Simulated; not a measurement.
# InBi (model cell, started as layered BN type): following an unstable mode, part 3 of 3

Aim: this structure of InBi (model cell, started as layered BN type) is to be tested for unstable modes, and one is followed downhill.

DFT LDA, scalar-relativistic, plane waves, PAW.

So far. Step 5 (Energy along the mode, all amplitudes (two of the runs …): The lowest of the steps tried is at 0.14 Å, 0.186 meV/atom below the parent; the bottom of the well need not coincide with a step. Step 7 (The new phase in its own primitive cell): The forces vanish by symmetry and the pressure is -0.001 GPa, within the tolerances set. The cell now holds 27.42 Å³/atom. The relaxed cell has a = 3.563, c = 4.318 Å (conventional setting).

The structure was built from a prototype and need not be the compound's stable phase.

## 8. Modes of the new phase, k-mesh 10×10×8

A relaxed structure may still be a saddle point, so its zone-centre modes are computed. No field response is asked, since the mesh shows no gap.

input.yaml

```yaml
crystal:
  lattice:
    - [2.5198638919, -2.5196076737, 0.0]
    - [2.5198638919, 2.5196076737, 0.0]
    - [0.0, 0.0, 4.3180766589]
  atoms:
    - { symbol: In, position: [0.0, 0.0, 0.5] }
    - { symbol: Bi, position: [0.5, 0.5, 0.0] }
kpoints:
  mp_grid: { grid: [10, 10, 8] }
hamiltonian:
  xc: lda
scf:
  occupations: { method: methfessel_paxton, width: 0.15 }
output:
  eigenvalues: true
phonons:
  method: dfpt
```

On the command line:

```console
$ dft run input.yaml --threads 4 --pin off --max-ram 7168MiB --backend cpu --events-out ev --progress --plain --runs-dir out
```

Numbers of over 12 decimals in the logs are rounded to 6 here.

The log of the run:

```text
zone centre: on kpoints.mp_grid the ground state, and the responses unless they are solved on pairs of k-points, stand on 155 of the mesh's 800 k-points, reduced under 8 symmetry operations, with k and −k counted as one. Each operation leaves every solved displacement unchanged or reverses it
[...]
Crystal: 2 atoms, lattice volume = 54.832 Å³
Basis set: ecut = 420 eV, 1075 PW (Γ), exchange–correlation on 48×48×60 points (8 copies of the dense FFT grid, shifted against one another)
Bands: 18, of which v1, the nominal top of the filled ones, is band 14 counted from 1 (13 counted from 0)
Symmetry: 8 space group operations
k-points: 155 of 800
[...]
SCF iter   1: F=—  HF=-17542.949085 eV  |F-HF|=—  |Δ(HF+E_count)|=         —  Δρ=5.89e-3  dr2=1.17e-2  ethr=1.77e-3  ⟨swp⟩=7.0  Hψ=30679  notcnv=0  defer=67
[...]
SCF iter   9: F=-17542.943623 eV  HF=-17542.943623 eV  |F-HF|=3.64e-12  |Δ(HF+E_count)|=  1.46e-11  S|Δr|=    0.00e0  Δρ=5.26e-8  dr2=2.23e-12  ethr=1.00e-12  ⟨swp⟩=10.9  Hψ=18862  notcnv=0
SCF 1 converged in 9 iterations: F = -17542.943623 eV  dr2 = 2.23e-12
[...]
DFPT response loops at Γ: preconditioner auto → Kerker (q_TF=auto, 2.439 Å⁻¹) (partly filled bands, converged f_vac=0.000); β = 1.00, the filter's whole step (`scf.mixing.beta` (0.50) is not read by the response loops under this deck's `scf.mixing.preconditioner`; to damp them name `kerker` or `kerker_dos`, under which they read `scf.mixing.beta`, and type it under 1.00, their step now; both keys bind the ground state too); Broyden in place of MSR1
SCF converged after 9 iterations
[...]
Free energy (F): -17542.943623 eV
[...]
Internal energy: -17542.942315 eV  (E = F + TS)
E sigma→0 (E₀):  -17542.943296 eV
Entropy (-TS):   -0.001308 eV (-0.654 meV/atom)
Fermi energy:    11.436542 eV
[...]
--- Band table (eV; the first three rows and the last of 155) ---
  k-point 0: bands = [... 10 lower, -1.4478, 7.5436, 8.7770, 11.9734, 11.9741, 15.8676, 16.8637, 19.3068, ... 4 higher]
  k-point 1: bands = [... 10 lower, -1.3621, 6.3615, 10.0537, 12.1158, 12.1165, 16.1320, 16.9493, 18.6765, ... 4 higher]
  k-point 2: bands = [... 10 lower, -1.1282, 4.9629, 11.6974, 12.5200, 12.5207, 16.7132, 17.2056, 17.7278, ... 4 higher]
  k-point 154: bands = [... 10 lower, 1.7780, 8.7809, 8.8657, 8.8664, 10.1251, 10.8537, 10.8545, 11.5499, ... 4 higher]
--- Phonons (Γ-DFPT): 6 representative perturbations + reference, on 155 of 800 k-points (Σ response iterations 17) ---
  k mesh reduced under 8 symmetry operations, with k and −k counted as one. Each operation leaves every solved displacement unchanged or reverses it
  ASR residual: 4.887e-5 → 0.000e0 eV/Å²; symmetrization residual: 1.400e-5 eV/Å²
  ASR residual per site (eV/Å²): 4.89e-5 6.51e-6
  Γ frequencies (cm⁻¹): 0.00 0.00 0.00 54.72 54.76 89.01
  non-analytic LO–TO correction: not included (Born effective charges unavailable; polar crystals: no LO–TO splitting at Γ)
```

Elapsed: 21 s, on 4 threads of Arm Neoverse V2, shared host; peak memory 0.8 GiB; 76 s of CPU time.

This step gave:

- sum-rule residual before enforcement: 4.89e-5 eV/Å²
- point group: mmm
- highest optical mode at the zone centre (no LO-TO term): 89.01 cm⁻¹
- lowest optical zone-centre mode: 54.72 cm⁻¹

Patterns of degenerate modes are one choice out of their space. The modes at Γ (shares of kinetic energy by element, %):

| mode | frequency (cm⁻¹) | symmetry | In % | Bi % |
| --- | --- | --- | --- | --- |
| 1 | 0.0 | acoustic | 35 | 65 |
| 2 | 0.0 | acoustic | 35 | 65 |
| 3 | 0.0 | acoustic | 35 | 65 |
| 4 | 54.7 | not assigned | 65 | 35 |
| 5 | 54.8 | not assigned | 65 | 35 |
| 6 | 89.0 | B1u | 65 | 35 |

Displacements in mode 4 (54.7 cm⁻¹), the largest set to 1:
```
In1  1.00  0.00  0.00
Bi2 -0.55  0.00  0.00
```

Displacements in mode 5 (54.8 cm⁻¹), the largest set to 1:
```
In1  0.00  1.00  0.00
Bi2  0.00 -0.55  0.00
```

Before it was imposed, the acoustic sum rule was missed by 4.9e-5 eV/Å². Small misses are needed for a sound result but don't prove that mesh and cutoff are converged. The lowest optical mode is real, 54.7 cm⁻¹.

## 9. What came out

| Item | Value |
| --- | --- |
| unstable mode of the parent | q = (0, -0.5, 0), 16i cm⁻¹ |
| depth at the lowest point sampled | 0.186 meV/atom |
| largest atomic shift at that point | 0.14 Å |
| space group reached (within 0.01 Å) | P4/mmm |
| energy gained over the parent (first relaxation, on the mesh of the frozen mode) | 131 meV/atom |
| volume per atom, phase reached | 27.4 Å³ |
| lowest optical zone-centre mode, phase reached | 54.7 cm⁻¹ |
| highest optical mode at the zone centre (no LO-TO term), phase reached | 89.0 cm⁻¹ |

Along this mode the structure falls into P4/mmm, 131 meV/atom below the parent. At the parent's cell the well is 0.186 meV/atom deep on the steps tried, with its lowest point at a shift of 0.14 Å. Relaxing atoms and cell changes the gain by +130.52 meV/atom against the lowest step (energies at zero smearing). Most of the total comes from this relaxation. The new phase has no imaginary mode at the zone centre of its cell; other wavevectors were not checked. How so shallow a well moves with the k mesh was not tested. Of the 4 patterns followed to their end from this parent, this one ends 42.9 meV/atom above the lowest, Cmcm. Each path keeps the symmetry of its pattern, so a lower phase may lie along a pattern not tried. The q mesh is too sparse to interpolate, so only the solved wavevectors are given. With no gap, or one that is small against the smearing, the frequencies hang on the k mesh and the smearing, most of all near Kohn anomalies. The volume moved by more than a tenth on the k mesh of the start, so the energy gain is rough. Spin-orbit coupling is left out, which can matter for the heavy elements here. A phonon run warned that its eigensolver left some bands unconverged in a pass. The starting cell was built on a prototype and not taken from a measurement, so the phase need not exist.

[Logs are printed without paths, hosts, clocks, repeated set-up lines and the standing remarks that a program may print on its own settings, such as how far it seeks lower states.]

[Hosts, paths, dates, database ids (printed as entryN), source tags and the programs' standing remarks are cut or masked in the printed files.]
